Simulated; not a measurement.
# How fast states decay through Sr2CuO2F

Aim: relax a made-up compound, Sr2CuO2F, and see how good a tunnel barrier it would be. It is built by putting F for Br in the Sr2CuBrO2 structure of space group R-3m, with the volume rescaled by atomic radii. The parent structure comes from the Materials Project.

Calculated with an electronic-structure code; PBEsol DFT, plane waves, PAW files, in the first sound run; inputs show where later runs differ.

Report form: the programs' logs are mostly left out.

The structure was built from a prototype and need not be the compound's stable phase.

## Step 1: Starting point

Symmetry: R-3m, No. 166, trigonal system. Conventional cell: a = 3.890 Å, b = 3.890 Å, c = 27.226 Å, α = 90.00°, β = 90.00°, γ = 120.00°. Nearest to Sr lie 3 O at 2.33 Å and 3 F at 3.14 Å. Nearest to Cu lie 2 O at 1.73 Å. F has 6 Sr at 3.14 Å nearest. O has 1 Cu at 1.73 Å and 3 Sr at 2.33 Å nearest. It derives from Sr2CuBrO2. F for Br in the Sr2CuBrO2 structure of space group R-3m. Farther neighbours and most contacts between anions are not listed.

## Step 2: Relaxing the new crystal

The substituted atoms don't fit the parent's cell, so cell and atoms relax together. A small smearing keeps the run stable in case the gap closes on the way.

Contents of input.yaml:

```yaml
crystal:
  lattice:
    - [1.9449420154, 1.1229127962, 9.0754620204]
    - [-1.9449420154, 1.1229127962, 9.0754620204]
    - [0.0, -2.2458255924, 9.0754620204]
  atoms:
    - { symbol: Sr, position: [0.25283633, 0.25283633, 0.25283633] }
    - { symbol: Sr, position: [0.74716367, 0.74716367, 0.74716367] }
    - { symbol: Cu, position: [0.5, 0.5, 0.5] }
    - { symbol: F, position: [0.0, 0.0, 0.0] }
    - { symbol: O, position: [0.43652211, 0.43652211, 0.43652211] }
    - { symbol: O, position: [0.56347789, 0.56347789, 0.56347789] }
kpoints:
  mp_grid: { grid: [6, 6, 6] }
scf:
  occupations: { method: gaussian, width: 0.03 }
hamiltonian:
  xc: pbesol
output:
  forces: true
  stress: true
relax:
  f_tol: 0.02
  max_steps: 60
  cell: {}
```

On the command line:

```
dft run input.yaml --threads 2 --pin off --max-ram 4096MiB --backend cpu --events-out ev --progress --plain --runs-dir out
```

It took 41 s on 2 threads of Arm Neoverse V2, shared host; peak memory 0.45 GiB; 80 s of CPU time.

Step by step:

```tsv
step	energy less that of the first step (eV)	largest force component (eV/Å)	pressure (GPa)	volume (Å³)
1	0.0000	1.5241	2.01	118.92
2	-0.4412	1.1936	-1.14	117.83
3	-0.6944	0.7266	-0.54	111.60
4	-0.7450	0.3110	0.46	108.31
5	-0.7492	0.1212	0.32	108.19
6	-0.7494	0.0280	-0.08	108.53
7	-0.7497	0.0018	0.01	108.40
8*	-0.7406	0.0027	-0.16	108.40
9	-0.7418	0.0014	0.03	108.02
10*	-0.7410	0.0011	0.02	108.02
```

Relaxation steps marked * repeat the geometry before them on a plane-wave basis chosen anew for their cell, so energy and pressure can jump there.

Forces are held to the 12 operations that the run works with; a distortion that breaks them can't arise in this run.

```tsv
conventional cell, symmetrised	before	after	change
a (Å)	3.890	3.905	+0.4 %
b (Å)	3.890	3.905	+0.4 %
c (Å)	27.226	24.534	-9.9 %
volume (Å³/atom)	19.82	18.00	-9.2 %
```

The atoms that moved most (Å, as changes of fractional coordinates times the final cell):

```tsv
atom	dx	dy	dz	length
Sr1	0.000	0.000	0.362	0.362
Sr2	0.000	0.000	-0.362	0.362
O6	0.000	0.000	0.234	0.234
O5	0.000	0.000	-0.234	0.234
```

The relaxed structure:

```xyz
6
Lattice="1.9527 1.1274 8.1780 -1.9527 1.1274 8.1780 0.0000 -2.2548 8.1780" Properties=species:S:1:pos:R:3 pbc="T T T"
Sr    0.0000    0.0000    6.5654
Sr    0.0000    0.0000   17.9685
Cu    0.0000    0.0000   12.2670
F     0.0000    0.0000    0.0000
O     0.0000    0.0000   10.4760
O     0.0000    0.0000   14.0579
```

Numbers from this step:

```yaml
free_energy: -15502.0849 eV
fermi_energy: 8.132 eV
pressure: 0.01691 GPa
```

The largest force component on a free atom ends at 0.0011 eV/Å.

## Step 3: The bulk crystal and its band edges

The energy window and the wavevectors of the next steps follow from the band edges, so these are searched first, off the mesh as well.

Contents of input.yaml:

```yaml
crystal:
  lattice:
    - [1.95270812, 1.1273965587, 8.1779767534]
    - [-1.95270812, 1.1273965587, 8.1779767534]
    - [0.0, -2.2547931175, 8.1779767534]
  atoms:
    - { symbol: Sr, position: [0.267605055, 0.267605055, 0.267605055] }
    - { symbol: Sr, position: [0.732394945, 0.732394945, 0.732394945] }
    - { symbol: Cu, position: [0.5, 0.5, 0.5] }
    - { symbol: F, position: [0.0, 0.0, 0.0] }
    - { symbol: O, position: [0.4270015662, 0.4270015662, 0.4270015662] }
    - { symbol: O, position: [0.5729984338, 0.5729984338, 0.5729984338] }
kpoints:
  mp_grid: { grid: [8, 8, 8] }
  band_path: { path: [VBM, CBM], npoints: 30 }
scf:
  occupations: { method: fixed }
hamiltonian:
  xc: pbesol
output:
  eigenvalues: true
  write_potential: true
  write_density: true
  volumetric_format: npy
  elf: true
```

Run time: 18 s. Hardware: 2 threads; peak memory 0.47 GiB; 36 s of CPU time.

Numbers from this step:

```
free energy         : -15502.0850 eV
Fermi energy        : 7.100 eV
gap on the k-mesh   : 2.064 eV
gap on path         : 2.064 eV, by band count; negative where bands overlap
direct gap on path  : 2.356 eV
edge places on path : 0, 0.9376 1/A along the path
```

Electronic bands along the path, in eV, zero at the Fermi level (highest filled level under fixed occupations); v1 is the highest filled band, c1 the lowest empty one:

```tsv
point	v4	v3	v2	v1	c1	c2	c3	c4
VBM	-1.02	-0.56	-0.14	0.00	2.67	4.36	4.40	5.36
halfway	-1.16	-1.11	-0.24	-0.15	2.64	4.39	5.07	5.52
CBM	-1.20	-1.20	-0.29	-0.29	2.06	4.74	5.26	5.78
```

Valence density in the ac plane of the cell as run, not the conventional one, at fractional y = 0.000, with atoms of F within 0.2 Å of it. It is the smooth field of the valence electrons, not physical close to the nuclei.

Ten steps, logarithmic in the rise over the least value, from '_' (0 e/Å³) to '@' (11 e/Å³), each cell a mean:
```
@@@@##--..________________________________..==##
##@@%%**::__________________________________..==
--**%%##==::____..____________________________..
..--++**++--..__........________________________
__..::====--::......::::..______________________
______..::--::......::--::..____________________
________........__..::------::..________________
______..........____..::====--::..______________
______........________..--====--::..____________
______..::::....________..--====--::____________
________..::--::..________..--====--..__________
________..::----::..________..--==--::..________
__________..--====--..________..::----::..______
____________::--====--..________..::::::..______
____________..::--====--..________........______
______________..::--====::..________........____
________________..::--==--::..__........________
__________________..::------........::::..______
______________________..::::::......------::____
________________________....::......::==++==::..
..__________________________......__..==**##**--
--..__________________________________::++%%%%##
##--..________________________________..--**@@@@
@@##--..________________________________..--##@@
```
Columns run along a (8.5 Å), rows up along c (8.5 Å). Atoms in or near the plane, at fractional coordinates: F at (0.00, 0.00).

Electrostatic potential energy in the ac plane of the cell as run, not the conventional one, at fractional y = 0.000, with atoms of F within 0.2 Å of it. With pseudopotentials it is smooth inside the atoms' cores, unlike the true potential.

Ten even steps from '_' (-23 eV) to '@' (12 eV), each cell a mean:
```
____::@@@@@@@@@@@@@@@@@@@@@@@@@@@@@@@@@@@@@@%%..
..____==@@@@@@%%%%@@@@@@@@@@@@@@@@@@@@@@@@@@@@%%
%%--____##@@@@%%%%%%%%@@@@@@@@@@@@@@@@@@@@@@@@@@
@@@@++::++@@@@%%%%##%%%%@@@@@@@@@@@@@@@@@@@@@@@@
@@@@@@%%%%@@@@@@%%######%%@@@@@@@@@@@@@@@@@@@@@@
@@@@@@@@@@@@@@@@%%##****##%%%%@@@@@@@@@@@@@@@@@@
@@@@%%@@@@@@@@@@@@%%##**++**##%%@@@@@@@@@@@@@@@@
@@@@%%%%%%%%@@@@@@%%%%**++==**##%%@@@@@@@@@@@@@@
@@@@%%%%%%%%%%@@@@@@%%##**====++##%%@@@@@@@@@@@@
@@@@@@%%######%%%%@@@@%%##**====**##%%@@@@@@@@@@
@@@@@@%%##****##%%%%%%%%%%##**====**%%@@@@@@@@@@
@@@@@@@@%%##**++**##%%%%%%%%##**++++##%%@@@@@@@@
@@@@@@@@@@%%**++==**##%%%%%%%%##******##%%@@@@@@
@@@@@@@@@@%%##**====**##%%%%@@%%%%##**##%%%%@@@@
@@@@@@@@@@@@%%##++====**##%%@@@@%%%%######%%@@@@
@@@@@@@@@@@@@@%%##++====**%%%%@@@@@@%%%%%%%%%%@@
@@@@@@@@@@@@@@@@%%##**++++##%%@@@@@@@@@@%%%%%%@@
@@@@@@@@@@@@@@@@@@%%##******##%%@@@@@@@@@@@@@@@@
@@@@@@@@@@@@@@@@@@@@%%%%##**##%%%%@@@@@@@@@@@@@@
@@@@@@@@@@@@@@@@@@@@@@@@%%####%%%%@@@@%%++##@@@@
@@@@@@@@@@@@@@@@@@@@@@@@@@%%%%%%%%@@@@%%::__==@@
%%@@@@@@@@@@@@@@@@@@@@@@@@@@@@%%%%%%@@@@++____::
::%%@@@@@@@@@@@@@@@@@@@@@@@@@@@@@@@@@@@@@@--____
__::%%@@@@@@@@@@@@@@@@@@@@@@@@@@@@@@@@@@@@%%..__
```
Columns run along a (8.5 Å; values clipped at the 3rd and 97th percentile), rows up along c (8.5 Å). Atoms in or near the plane, at fractional coordinates: F at (0.00, 0.00).

ELF in the ac plane of the cell as run, not the conventional one, at fractional y = 0.000, with atoms of F within 0.2 Å of it. It is the smooth field of the valence electrons, not physical close to the nuclei.

Values, 13 rows by 16 columns, each cell a mean:
```
0.67 0.74 0.57 0.10 0.02 0.03 0.03 0.05 0.08 0.08 0.05 0.03 0.02 0.02 0.24 0.68
0.56 0.77 0.79 0.49 0.07 0.08 0.10 0.05 0.05 0.09 0.10 0.07 0.04 0.02 0.02 0.15
0.06 0.31 0.62 0.68 0.31 0.08 0.26 0.28 0.12 0.06 0.11 0.13 0.09 0.05 0.03 0.02
0.02 0.03 0.10 0.28 0.38 0.13 0.14 0.45 0.46 0.23 0.08 0.10 0.13 0.09 0.05 0.02
0.02 0.05 0.13 0.13 0.09 0.09 0.04 0.19 0.54 0.56 0.32 0.09 0.09 0.12 0.09 0.05
0.05 0.03 0.10 0.32 0.35 0.15 0.03 0.02 0.18 0.52 0.58 0.36 0.10 0.06 0.09 0.08
0.08 0.07 0.05 0.16 0.46 0.55 0.31 0.05 0.01 0.11 0.39 0.52 0.31 0.08 0.04 0.07
0.06 0.09 0.09 0.06 0.18 0.48 0.60 0.41 0.08 0.02 0.05 0.19 0.32 0.19 0.05 0.03
0.03 0.06 0.11 0.12 0.07 0.15 0.42 0.58 0.40 0.08 0.09 0.14 0.09 0.10 0.06 0.02
0.02 0.03 0.07 0.12 0.13 0.08 0.10 0.30 0.46 0.29 0.08 0.32 0.47 0.27 0.07 0.02
0.03 0.02 0.03 0.06 0.10 0.12 0.08 0.06 0.14 0.24 0.14 0.12 0.57 0.75 0.59 0.22
0.42 0.07 0.02 0.03 0.04 0.08 0.10 0.08 0.04 0.05 0.07 0.04 0.21 0.70 0.78 0.73
0.70 0.54 0.10 0.02 0.02 0.03 0.06 0.08 0.07 0.04 0.02 0.02 0.02 0.27 0.72 0.65
```
Columns run along a (8.5 Å), rows up along c (8.5 Å). Atoms in or near the plane, at fractional coordinates: F at (0.00, 0.00).

The searched edges give 2.06 eV, as on the mesh.

## Step 4: Complex bands

This step: PBEsol DFT, plane waves, PAW files; complex bands by layer matching along the plane's normal.

The same crystal is laid in a cell whose first two vectors span the (101) plane (indices of the standard conventional cell, whose axes can be ordered otherwise than in the bulk input). At fixed energy and wavevector in the plane the solver finds all kz, real and complex. A few wavevectors are listed, (0, 0) and (-0.5, 0) in units of the plane's reciprocal vectors; the slowest state needn't be among them.

Contents of input.yaml:

```yaml
crystal:
  lattice:
    - [3.90541624, 0.0, 0.0]
    - [1.95270812, 8.255321119, 0.0]
    - [1.95270812, -0.461892269, 3.350501834]
  atoms:
    - { symbol: Sr, position: [0.46478989, 0.802815165, 0.267605055] }
    - { symbol: Sr, position: [0.53521011, 0.197184835, 0.732394945] }
    - { symbol: Cu, position: [0.0, 0.5, 0.5] }
    - { symbol: F, position: [0.0, 0.0, 0.0] }
    - { symbol: O, position: [0.1459968676, 0.2810046986, 0.4270015662] }
    - { symbol: O, position: [0.8540031324, 0.7189953014, 0.5729984338] }
kpoints:
  mp_grid: { grid: [8, 8, 8] }
scf:
  occupations: { method: fixed }
hamiltonian:
  xc: pbesol
output:
  eigenvalues: true
  transmission:
    leads: [[0, 0]]
    kpoints: [[0.0, 0.0], [-0.5, 0.0]]
    e_range: [-1.0, 3.06]
    de: 0.07
```

It took 1.7 min on 2 threads; peak memory 0.94 GiB; 2.8 min of CPU time.

Numbers from this step:

```yaml
level_to_which_the_leads_are_filled: 1.032 eV from the Fermi level
decay_constant_at_the_filling_level_zone_centre: 0.3502 Å⁻¹
decay_constant_at_the_filling_level_slowest_listed_point: 0.3502 Å⁻¹
```

K parallel (0, 0); values up to 1.5 1/Å, a degenerate pair printed once or twice; energies at which all values exceed this have no row. The Im kz of the slowest decaying states by energy, zero at the highest filled level on the SCF mesh:

```tsv
energy (eV)	decay 1 (Å⁻¹)	decay 2 (Å⁻¹)	decay 3 (Å⁻¹)	decay 4 (Å⁻¹)
-1.0000	0.195	0.471	0.547	0.632
-0.7200	0.447	0.550	0.679	0.722
-0.5100	0.0962	0.407	0.522	0.534
-0.2300	0.260	0.467	0.742	0.761
-0.0200	0.223	0.382	0.615	0.668
0.2600	0.297	0.464	0.502	0.538
0.4700	0.322	0.495	0.545	0.579
0.7500	0.341	0.454	0.544	0.677
1.0300	0.350	0.414	0.541	0.722
1.2400	0.351	0.380	0.537	0.712
1.5200	0.323	0.345	0.529	0.695
1.7300	0.263	0.334	0.522	0.681
2.0100	0.113	0.308	0.511	0.661
2.2200	0.277	0.502	0.644	0.668
2.5000	0.197	0.489	0.620	0.648
2.7800	0.0247	0.475	0.597	0.624
2.9900	0.191	0.464	0.580	0.605
```

K parallel (-0.5, 0); values up to 1.5 1/Å, a degenerate pair printed once or twice; energies at which all values exceed this have no row. The Im kz of the slowest decaying states by energy, zero at the highest filled level on the SCF mesh:

```tsv
energy (eV)	decay 1 (Å⁻¹)	decay 2 (Å⁻¹)	decay 3 (Å⁻¹)	decay 4 (Å⁻¹)
-1.0000	0.191	0.192	0.479	0.522
-0.7200	0.231	0.471	0.518	0.810
-0.5100	0.195	0.309	0.418	0.488
-0.2300	0.327	0.373	0.470	0.508
-0.0200	0.355	0.388	0.776	0.777
0.2600	0.397	0.427	0.506	0.515
0.4700	0.434	0.468	0.559	0.567
0.7500	0.451	0.494	0.609	0.613
1.0300	0.449	0.500	0.641	0.652
1.2400	0.439	0.495	0.653	0.687
1.5200	0.417	0.474	0.660	0.710
1.7300	0.392	0.448	0.659	0.676
2.0100	0.346	0.392	0.640	0.651
2.2200	0.298	0.328	0.616	0.641
2.5000	0.179	0.194	0.585	0.622
2.7800	0.556	0.596	0.597	0.674
2.9900	0.534	0.567	0.573	0.660
```

At the listed wavevectors the last open channel is at -0.02 eV and the next at +2.08 eV on the grid. At +1.03 eV, the grid energy nearest the filling level (the middle of the gap on the SCF mesh), the slowest state at the listed wavevectors decays with κ = 0.350 Å⁻¹, its amplitude falling by e over 2.9 Å. Through 1 nm of this crystal that state's transmission falls by exp(−2 × 0.350 Å⁻¹ × 10 Å) = 9.1e-4.

## Step 5: Decay over the two-dimensional zone

The listed points could miss the slowest state, so one energy near mid-gap is solved on a mesh of 12×4.

Changes to input.yaml since step 4:

```diff
@@ -20,6 +20,2 @@
   eigenvalues: true
-  transmission:
-    leads: [[0, 0]]
-    kpoints: [[0.0, 0.0], [-0.5, 0.0]]
-    e_range: [-1.0, 3.06]
-    de: 0.07
+  transmission: { leads: [[0, 0]], kmesh: [12, 4], e_range: [1.03, 1.04], de: 0.05 }
```

Run time: 71 s. Hardware: 2 threads; peak memory 0.6 GiB; 2.2 min of CPU time.

Numbers from this step:

| Item | Value |
| --- | --- |
| least decay constant on the mesh | 0.3502 Å⁻¹ |

Slowest decay constant (1/Å; 0 where a channel is open) over k1 and k2. At 1.0300 eV from the Fermi level.

Values, 4 rows by 12 columns:
```
0.470 0.493 0.543 0.506 0.421 0.369 0.354 0.368 0.416 0.487 0.521 0.478
0.449 0.470 0.517 0.487 0.413 0.365 0.350 0.365 0.413 0.487 0.517 0.470
0.470 0.478 0.521 0.487 0.416 0.368 0.354 0.369 0.421 0.506 0.543 0.493
0.449 0.474 0.529 0.506 0.422 0.370 0.357 0.370 0.422 0.506 0.529 0.474
```
Columns: k1 (b1) from -0.5 to 0.417; rows upwards: k2 (b2) from -0.5 to 0.25.

The least value on the mesh is 0.350 Å⁻¹ at +1.03 eV. At that energy the listed points give about 0.350 Å⁻¹ by interpolation, so the mesh holds no clearly slower state.

## Step 6: Band edges at another level

This step: PBEsol DFT, plane waves, JTH PAW files.

The edges again with JTH files, at the same atoms.

Contents of input.yaml:

```yaml
crystal:
  lattice:
    - [1.95270812, 1.1273965587, 8.1779767534]
    - [-1.95270812, 1.1273965587, 8.1779767534]
    - [0.0, -2.2547931175, 8.1779767534]
  atoms:
    - { symbol: Sr, position: [0.267605055, 0.267605055, 0.267605055] }
    - { symbol: Sr, position: [0.732394945, 0.732394945, 0.732394945] }
    - { symbol: Cu, position: [0.5, 0.5, 0.5] }
    - { symbol: F, position: [0.0, 0.0, 0.0] }
    - { symbol: O, position: [0.4270015662, 0.4270015662, 0.4270015662] }
    - { symbol: O, position: [0.5729984338, 0.5729984338, 0.5729984338] }
kpoints:
  mp_grid: { grid: [8, 8, 8] }
  band_path: { path: [VBM, CBM], npoints: 30 }
scf:
  occupations: { method: fixed }
hamiltonian:
  xc: pbesol
  pseudopotentials: { kind: paw, source: jth }
output:
  eigenvalues: true
```

Run time: 0.03 s. Hardware: 2 threads; peak memory 0.037 GiB.

The input was rejected at the start.

The program's message: “Error: inconsistent input (hamiltonian.pseudopotentials.source, hamiltonian.xc, hamiltonian.pseudopotentials.xc_functional): this build's library has no table of `source: jth` for `kind: paw` and the …”

[end of part 1 of 2]

[Logs are printed without paths, hosts, clocks, repeated set-up lines and the standing remarks that a program may print on its own settings, such as how far it seeks lower states.]

[Hosts, paths, dates, database ids (printed as entryN), source tags and the programs' standing remarks are cut or masked in the printed files.]
